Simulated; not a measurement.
# Phonons of Sb (Pm-3m)

The plan: relax Sb (Pm-3m), check its phonons, and, if the lattice is stable, compute its Eliashberg function and ρ(T).

Main program and level: unnamed code; DFT PBEsol, scalar-relativistic, plane waves, PAW.

This is not the structure that Sb takes at ambient pressure and room temperature (space group No. 166); it is a model or a phase of other conditions.

## Step 1: The structure

The structure is cubic, space group Pm-3m (No. 221). The conventional cell has a = 3.160 Å, b = 3.160 Å, c = 3.160 Å, α = 90.00°, β = 90.00°, γ = 90.00°. Sb has 6 Sb at 3.16 Å nearest.

## Step 2: Relaxing cell and atoms

Lattice constant and positions set the bands and the force constants, so the cell is relaxed first.

File input.yaml:

```yaml
crystal:
  lattice:
    - [3.16, 0.0, 0.0]
    - [0.0, 3.16, 0.0]
    - [0.0, 0.0, 3.16]
  atoms:
    - { symbol: Sb, position: [0.0, 0.0, 0.0] }
kpoints:
  mp_grid: { grid: [10, 10, 10] }
hamiltonian:
  xc: pbesol
scf:
  occupations: { method: gaussian, width: 0.1 }
output:
  forces: true
  stress: true
  eigenvalues: true
relax:
  adjacent_minimum: "off"
  f_tol: 0.005
  max_steps: 80
  cell: { stress_tol: 0.05 }
```

On the command line:

```bash
$ dft run input.yaml --threads 4 --pin off --max-ram 10240MiB --backend cpu --events-out ev --progress --plain --runs-dir out
```

Numbers of over 12 decimals in the logs are rounded to 6 here.

The log of the run:

```text
Engine: dft, aarch64-unknown-linux-gnu
Pseudopotentials: kind: paw
Pseudopotential: Sb, paw, valence charge 15, recommended cutoff 420 eV (normal), Sb.paw
Functional definition: PBEsol
  exchange = pbesol_x
  correlation = pbesol_c
Crystal: 1 atoms, lattice volume = 31.554 Å³
Basis set: ecut = 420 eV, 619 PW (Γ), exchange–correlation on 48×48×48 points (8 copies of the dense FFT grid, shifted against one another)
Bands: 12, of which v1, the nominal top of the filled ones, is band 8 counted from 1 (7 counted from 0)
Symmetry: 48 space group operations
Space group: Pm-3m (ITA 221), of the structure as read, at distance tolerance 3.2e-5 Å
k-points: 56 of 1000
Non-local potential: Sb, projectors of the file, l = 0: 2, l = 1: 2, l = 2: 2, l = 3: 2
PAW form: soft (Blöchl's): semilocal exchange-correlation on the pseudo side does not see the compensation charge
PAW frozen core: Sb, regenerated for the run's functional, and the local potential with it (the file was generated under x = pbe(κ = 0.804, μ = 0.219515), c = pbe(β = 0.066725))
PAW one-centre angular grid: Sb, 590 points (default); XC on 64 Gauss nodes
Initial density: superposition of atomic densities (neutral atoms: chi_scale 0, normalization atom), corrected by the library's trained network
Initial wavefunctions: pseudopotential atomic-orbital guess
Functional: x = pbesol(κ = 0.804, μ = 0.123457), c = pbesol(β = 0.046)
SCF iter   1: F=—  HF=-6408.021215 eV  |F-HF|=—  |Δ(HF+E_count)|=         —  Δρ=2.01e-3  dr2=8.00e-4  ethr=1.77e-3  ⟨swp⟩=5.1  Hψ=3956  notcnv=0
preconditioner: auto → none  [metal: Δε(μ)=0.048 eV  Ē_g=11.851 eV  σ=0.100 eV  W_gap=0.26  n_scr=6 (ndim 8)  ℏωp=14.8 eV  f_vac=0.004  D(μ)=0.35/eV (n_scr^D=0)  sad-step TF]
SCF iter   2: F=—  HF=-6408.019849 eV  |F-HF|=—  |Δ(HF+E_count)|=   1.37e-3  Δρ=1.00e-3  dr2=2.28e-4  ethr=5.33e-6  ⟨swp⟩=3.0  Hψ=1603  notcnv=0
SCF iter   3: F=—  HF=-6408.019759 eV  |F-HF|=—  |Δ(HF+E_count)|=   8.97e-5  Δρ=1.67e-4  dr2=5.26e-6  ethr=1.52e-6  ⟨swp⟩=2.0  Hψ=1068  notcnv=0
SCF iter   4: F=—  HF=-6408.019756 eV  |F-HF|=—  |Δ(HF+E_count)|=   3.58e-6  Δρ=4.95e-5  dr2=5.17e-7  ethr=3.50e-8  ⟨swp⟩=2.0  Hψ=1070  notcnv=0
iter 5 did not close the SCF: its close was put off for the readings that it lacked (scf_convergence_deferred on its scf_iter line)
SCF iter   5: F=-6408.019756 eV  HF=-6408.019756 eV  |F-HF|=1.51e-9  |Δ(HF+E_count)|=   6.35e-8  Δρ=5.93e-6  dr2=8.35e-9  ethr=3.45e-9  ⟨swp⟩=2.1  Hψ=1050  notcnv=0
SCF iter   6: F=-6408.019756 eV  HF=-6408.019756 eV  |F-HF|=6.73e-11  |Δ(HF+E_count)|=   3.40e-9  Δρ=1.23e-6  dr2=2.69e-10  ethr=5.57e-11  ⟨swp⟩=4.2  Hψ=3023  notcnv=0
SCF 1 converged in 6 iterations: F = -6408.019756 eV  dr2 = 2.69e-10
  greatest PAW one-centre occupation: 0.996 electrons in one spin orbital (limit 2), on the Sb atom at site 0 (counted from 0), in its partial waves of l = 2
relax step   1: F+E_penalty+E_count = -6408.01975555 eV  Δ(F+E_penalty+E_count) = +0.000e0 eV  max|allowed force component| = 0.000e0 eV/Å  Δτ_max = 0.0000 Å  P = -5.063 GPa  Ω = 31.554 Å³  (6 SCF iters, dr2 threshold 1.00e-7 eV, accepted)
Crystal: 1 atoms, lattice volume = 27.502 Å³
Basis set: ecut = 420 eV, 515 PW (Γ), exchange–correlation on 48×48×48 points (8 copies of the dense FFT grid, shifted against one another)
Initial density: handed on by an earlier stage of this run
Initial wavefunctions: those handed on with the density
iter 1 solved again at ethr=2.27e-5 eV; its pass at ethr=3.10e-3 eV (dr2=3.41e-3 eV) is discarded
SCF iter   1: F=—  HF=-6408.062686 eV  |F-HF|=—  |Δ(HF+E_count)|=         —  Δρ=3.21e-3  dr2=3.35e-3  ethr=2.27e-5  ⟨swp⟩=2.0  Hψ=5913  notcnv=0
preconditioner: auto → none  [metal: Δε(μ)=0.099 eV  Ē_g=12.682 eV  σ=0.100 eV  W_gap=0.42  n_scr=6 (ndim 8)  ℏωp=15.8 eV  f_vac=0.000  D(μ)=0.34/eV (n_scr^D=0)]
SCF iter   2: F=—  HF=-6408.062562 eV  |F-HF|=—  |Δ(HF+E_count)|=   1.24e-4  Δρ=1.52e-3  dr2=6.92e-4  ethr=2.23e-5  ⟨swp⟩=1.0  Hψ=672  notcnv=0
SCF iter   3: F=—  HF=-6408.062607 eV  |F-HF|=—  |Δ(HF+E_count)|=   4.46e-5  Δρ=1.82e-4  dr2=4.23e-6  ethr=4.61e-6  ⟨swp⟩=1.0  Hψ=672  notcnv=0
SCF iter   4: F=—  HF=-6408.062609 eV  |F-HF|=—  |Δ(HF+E_count)|=   1.85e-6  Δρ=4.79e-5  dr2=3.59e-7  ethr=2.82e-8  ⟨swp⟩=2.0  Hψ=1096  notcnv=0
SCF iter   5: F=-6408.062609 eV  HF=-6408.062609 eV  |F-HF|=4.41e-9  |Δ(HF+E_count)|=   1.93e-8  Δρ=3.38e-6  dr2=4.78e-9  ethr=6.67e-10  ⟨swp⟩=6.1  Hψ=3214  notcnv=0
SCF 2 converged in 5 iterations: F = -6408.062609 eV  dr2 = 4.78e-9
relax step   2: F+E_penalty+E_count = -6408.06260863 eV  Δ(F+E_penalty+E_count) = -4.285e-2 eV  max|allowed force component| = 0.000e0 eV/Å  Δτ_max = 0.0000 Å  P = +2.786 GPa  Ω = 27.502 Å³  energy of the carried Pulay correction = +8.739e-4 eV  (5 SCF iters, dr2 threshold 1.00e-7 eV, accepted)
Crystal: 1 atoms, lattice volume = 28.815 Å³
Basis set: ecut = 420 eV, 587 PW (Γ), exchange–correlation on 48×48×48 points (8 copies of the dense FFT grid, shifted against one another)
iter 1 solved again at ethr=3.34e-6 eV; its pass at ethr=3.10e-3 eV (dr2=5.01e-4 eV) is discarded
SCF iter   1: F=—  HF=-6408.071169 eV  |F-HF|=—  |Δ(HF+E_count)|=         —  Δρ=1.18e-3  dr2=4.79e-4  ethr=3.34e-6  ⟨swp⟩=2.0  Hψ=5922  notcnv=0
preconditioner: auto → none  [metal: Δε(μ)=0.016 eV  Ē_g=12.382 eV  σ=0.100 eV  W_gap=0.09  n_scr=6 (ndim 8)  ℏωp=15.5 eV  f_vac=0.002  D(μ)=0.35/eV (n_scr^D=0)]
SCF iter   2: F=—  HF=-6408.071182 eV  |F-HF|=—  |Δ(HF+E_count)|=   1.30e-5  Δρ=5.71e-4  dr2=1.05e-4  ethr=3.20e-6  ⟨swp⟩=1.0  Hψ=672  notcnv=0
SCF iter   3: F=—  HF=-6408.071196 eV  |F-HF|=—  |Δ(HF+E_count)|=   1.36e-5  Δρ=6.42e-5  dr2=5.13e-7  ethr=6.99e-7  ⟨swp⟩=1.1  Hψ=687  notcnv=0
SCF iter   4: F=—  HF=-6408.071198 eV  |F-HF|=—  |Δ(HF+E_count)|=   2.56e-6  Δρ=1.75e-5  dr2=5.56e-8  ethr=6.67e-10  ⟨swp⟩=6.6  Hψ=3440  notcnv=0
SCF iter   5: F=-6408.071198 eV  HF=-6408.071198 eV  |F-HF|=8.95e-10  |Δ(HF+E_count)|=   1.48e-9  Δρ=1.61e-6  dr2=1.26e-9  ethr=3.71e-10  ⟨swp⟩=2.8  Hψ=2484  notcnv=0
SCF 3 converged in 5 iterations: F = -6408.071198 eV  dr2 = 1.26e-9
relax step   3: F+E_penalty+E_count = -6408.07119814 eV  Δ(F+E_penalty+E_count) = -8.590e-3 eV  max|allowed force component| = 0.000e0 eV/Å  Δτ_max = 0.0000 Å  P = -0.474 GPa  Ω = 28.815 Å³  energy of the carried Pulay correction = +5.778e-4 eV  (5 SCF iters, dr2 threshold 1.00e-7 eV, accepted)
[...]
relax step   4: F+E_penalty+E_count = -6408.07155851 eV  Δ(F+E_penalty+E_count) = -3.604e-4 eV  max|allowed force component| = 0.000e0 eV/Å  Δτ_max = 0.0000 Å  P = -0.034 GPa  Ω = 28.617 Å³  energy of the carried Pulay correction = +6.218e-4 eV  (3 SCF iters, dr2 threshold 1.00e-7 eV, accepted)
Initial wavefunctions: pseudopotential atomic-orbital guess (no wavefunctions were taken with the density)
iter 1 solved again at ethr=2.72e-7 eV; its pass at ethr=3.10e-3 eV (dr2=4.08e-5 eV) is discarded
SCF iter   1: F=—  HF=-6408.070892 eV  |F-HF|=—  |Δ(HF+E_count)|=         —  Δρ=1.00e-4  dr2=3.78e-7  ethr=2.72e-7  ⟨swp⟩=2.9  Hψ=5654  notcnv=0
SCF iter   2: F=—  HF=-6408.070894 eV  |F-HF|=—  |Δ(HF+E_count)|=   1.99e-6  Δρ=4.84e-5  dr2=7.81e-8  ethr=2.52e-9  ⟨swp⟩=2.4  Hψ=1074  notcnv=0
SCF iter   3: F=—  HF=-6408.070894 eV  |F-HF|=—  |Δ(HF+E_count)|=   1.70e-7  Δρ=2.43e-6  dr2=3.26e-10  ethr=5.20e-10  ⟨swp⟩=2.8  Hψ=1032  notcnv=0
SCF iter   4: F=-6408.070894 eV  HF=-6408.070894 eV  |F-HF|=3.64e-12  |Δ(HF+E_count)|=  6.77e-10  Δρ=1.47e-7  dr2=2.16e-12  ethr=1.00e-12  ⟨swp⟩=7.0  Hψ=3306  notcnv=0
SCF 5 converged in 4 iterations: F = -6408.070894 eV  dr2 = 2.16e-12
relax step   5: F+E_penalty+E_count = -6408.07089433 eV  Δ(F+E_penalty+E_count) = +6.642e-4 eV  max|allowed force component| = 0.000e0 eV/Å  Δτ_max = 0.0000 Å  P = -0.033 GPa  Ω = 28.617 Å³  stress off target by 3.32e-2 GPa  SCF on the basis re-selected at this cell (its energy is not comparable with the rows above)  (4 SCF iters)
basis re-selected at this cell: Δ(F+E_penalty+E_count) = +6.642e-4 eV, ΔP = +0.001 GPa vs the last step (what re-selecting the basis moved, of the pressure what is left beyond the Pulay correction that the steps carried, after the strain that the cell walked since its last selection, with what the two solves' SCF thresholds leave and, on support functions, any second-order correction that the steps lacked; it is no measure of the basis error at this ecutwfc). This SCF's stress stands 3.32e-2 GPa from its target on what of the cell is left free (relax.cell.stress_tol is 5.00e-2 GPa) and its largest allowed force component is 0.00e0 eV/Å (relax.f_tol is 5.00e-3 eV/Å): [rest of the remark cut]
SCF converged after 4 iterations
Free energy (F): -6408.070894 eV
Harris-Foulkes:  -6408.070894 eV  (|F-HF|=3.64e-12)
Internal energy: -6408.069134 eV  (E = F + TS)
E sigma→0 (E₀):  -6408.070014 eV
Entropy (-TS):   -0.001760 eV (-1.760 meV/atom)
Fermi energy:    10.380081 eV
--- Per-component energies (eV) ---
  E_band       = -159.768587
  E_kinetic    = 207.641398
  E_local      = -1539.720140  (includes V_loc(G=0)·N_el)
  E_nonlocal   = 364.168542
  E_hartree    = 699.574220
  E_xc         = -137.684983
  E_vxc        = -96.890523  (∫ρ·V_xc dr)
  E_paw        = -4499.693252  (= ΣΔE_a)
  E_vpaw       = -494.116300  (= ΣTr[D̂ρ^β])
  E_aug_tail   = -0.000002  (compensation charges beyond the density's cutoff)
  E_ewald      = -1502.686776
  E_core_change = 0.331857  (= ΣΔE_core)
  E_smearing   = -0.001760  (= −TS)
  E_closure    = -0.000000  (closes the sum)
  Σ components = -6408.070894   (vs F -6408.070894, Δ=0.00e0)
--- Forces (eV/Å), atoms counted from 1 ---
  atom   1  Sb    -0.00000000    -0.00000000    -0.00000000
  max |Σ_I F_I| component: 1.03e-32 eV/Å
--- Stress (GPa, compression-positive) ---
       -0.033198      -0.000000      -0.000000
       -0.000000      -0.033198      -0.000000
       -0.000000      -0.000000      -0.033198
  P = ⅓ Tr σ = -0.0332 GPa (-0.332 kbar)
--- Band table (eV; the first three rows and the last of 56) ---
  k-point 0: bands = [... 4 lower, -18.4935, -2.2566, 13.8360, 13.8360, 13.8360, 17.6629, 17.6629, 18.8612]
  k-point 1: bands = [... 4 lower, -18.4931, -2.1052, 12.1580, 13.9868, 13.9868, 17.7876, 18.4360, 20.1447]
  k-point 2: bands = [... 4 lower, -18.4921, -1.6584, 9.5982, 14.4166, 14.4166, 18.1602, 18.9183, 23.3148]
  k-point 55: bands = [... 4 lower, -18.4098, 6.1487, 8.7849, 8.7849, 8.7849, 15.2835, 15.2835, 15.2835]
--- Relaxed structure (4 steps of the walk, 4 accepted, 1 SCFs on fresh bases) ---
  F+E_penalty+E_count = -6408.07089433 eV   max|allowed force component| = 0.000e0 eV/Å   (the final SCF, on the basis selected at the relaxed cell)
  cell:  # Å, volume = 28.6169 Å³
    - [3.058727, 0, 0]
    - [0, 3.058727, 0]
    - [0, 0, 3.058727]
  atoms:
    - { symbol: Sb, position: [0.0, 0.0, 0.0] }
```

It took 2.1 s on 4 threads of Arm Neoverse V2, shared host; peak memory 0.3 GiB; 6.8 s of CPU time.

Step by step:

| step | energy less that of the first step (eV) | largest force component (eV/Å) | pressure (GPa) | volume (Å³) |
| --- | --- | --- | --- | --- |
| 1 | 0.0000 | 0.0000 | -5.06 | 31.55 |
| 2 | -0.0429 | 0.0000 | 2.79 | 27.50 |
| 3 | -0.0514 | 0.0000 | -0.47 | 28.82 |
| 4 | -0.0518 | 0.0000 | -0.03 | 28.62 |
| 5* | -0.0511 | 0.0000 | -0.03 | 28.62 |

Relaxation steps marked * repeat the geometry before them on a plane-wave basis chosen anew for their cell, so energy and pressure can jump there.

| conventional cell, symmetrised | before | after | change |
| --- | --- | --- | --- |
| a (Å) | 3.160 | 3.059 | -3.2 % |
| b (Å) | 3.160 | 3.059 | -3.2 % |
| c (Å) | 3.160 | 3.059 | -3.2 % |
| volume (Å³/atom) | 31.55 | 28.62 | -9.3 % |

Final coordinates:

```
Sb
1.0
     3.05873    0.00000    0.00000
     0.00000    3.05873    0.00000
     0.00000    0.00000    3.05873
Sb
1
Cartesian
  0.0000 0.0000 0.0000
```

Numbers from this step:

| Item | Value |
| --- | --- |
| pressure | -0.03320 GPa |
| volume per atom | 28.62 Å³ |
| metallic on mesh | yes |
| gap on the k-mesh | 0 eV |

The largest force is now zero by symmetry and the largest stress component 0.033 GPa.

## Step 3: Relaxation

The cell moved far, so the relaxation is started again from the new cell to confirm it.

Edit input.yaml of step 2 so:

```diff
@@ -2,5 +2,5 @@
   lattice:
-    - [3.16, 0.0, 0.0]
-    - [0.0, 3.16, 0.0]
-    - [0.0, 0.0, 3.16]
+    - [3.058727093, 0.0, 0.0]
+    - [0.0, 3.058727093, 0.0]
+    - [0.0, 0.0, 3.058727093]
   atoms:
```

The log of the run:

```text
[the first part of the log is left out]
  E_nonlocal   = 364.168533
  E_hartree    = 699.574204
  E_xc         = -137.684984
  E_vxc        = -96.890525  (∫ρ·V_xc dr)
  E_paw        = -4499.693246  (= ΣΔE_a)
  E_vpaw       = -494.116259  (= ΣTr[D̂ρ^β])
  E_aug_tail   = -0.000002  (compensation charges beyond the density's cutoff)
  E_ewald      = -1502.686776
  E_core_change = 0.331857  (= ΣΔE_core)
  E_smearing   = -0.001760  (= −TS)
  E_closure    = -0.000000  (closes the sum)
  Σ components = -6408.070894   (vs F -6408.070894, Δ=0.00e0)
[...]
--- Stress (GPa, compression-positive) ---
       -0.033196      -0.000000       0.000000
        0.000000      -0.033196       0.000000
        0.000000       0.000000      -0.033196
  P = ⅓ Tr σ = -0.0332 GPa (-0.332 kbar)
--- Band table (eV; the first three rows and the last of 56) ---
[...]
--- Relaxed structure (1 steps of the walk, 1 accepted, 1 SCFs on fresh bases) ---
[...]
cell:  # Å, volume = 28.6169 Å³
    - [3.058727093, 0.0, 0.0]
    - [0.0, 3.058727093, 0.0]
    - [0.0, 0.0, 3.058727093]
  atoms:
    - { symbol: Sb, position: [0.0, 0.0, 0.0] }
```

The job ended after 0.92 s (4 threads; peak memory 0.29 GiB; 2.8 s of CPU time).

Little changed from the start: no atom moved by 0.005 Å and no cell edge by 0.1 %.

The largest force is now zero by symmetry and the largest stress component 0.033 GPa, small enough for phonons.

(Continued in part 2 of 2.)

[Logs are printed without paths, hosts, clocks, repeated set-up lines and the standing remarks that a program may print on its own settings, such as how far it seeks lower states.]

[Hosts, paths, dates, database ids (printed as entryN), source tags and the programs' standing remarks are cut or masked in the printed files.]
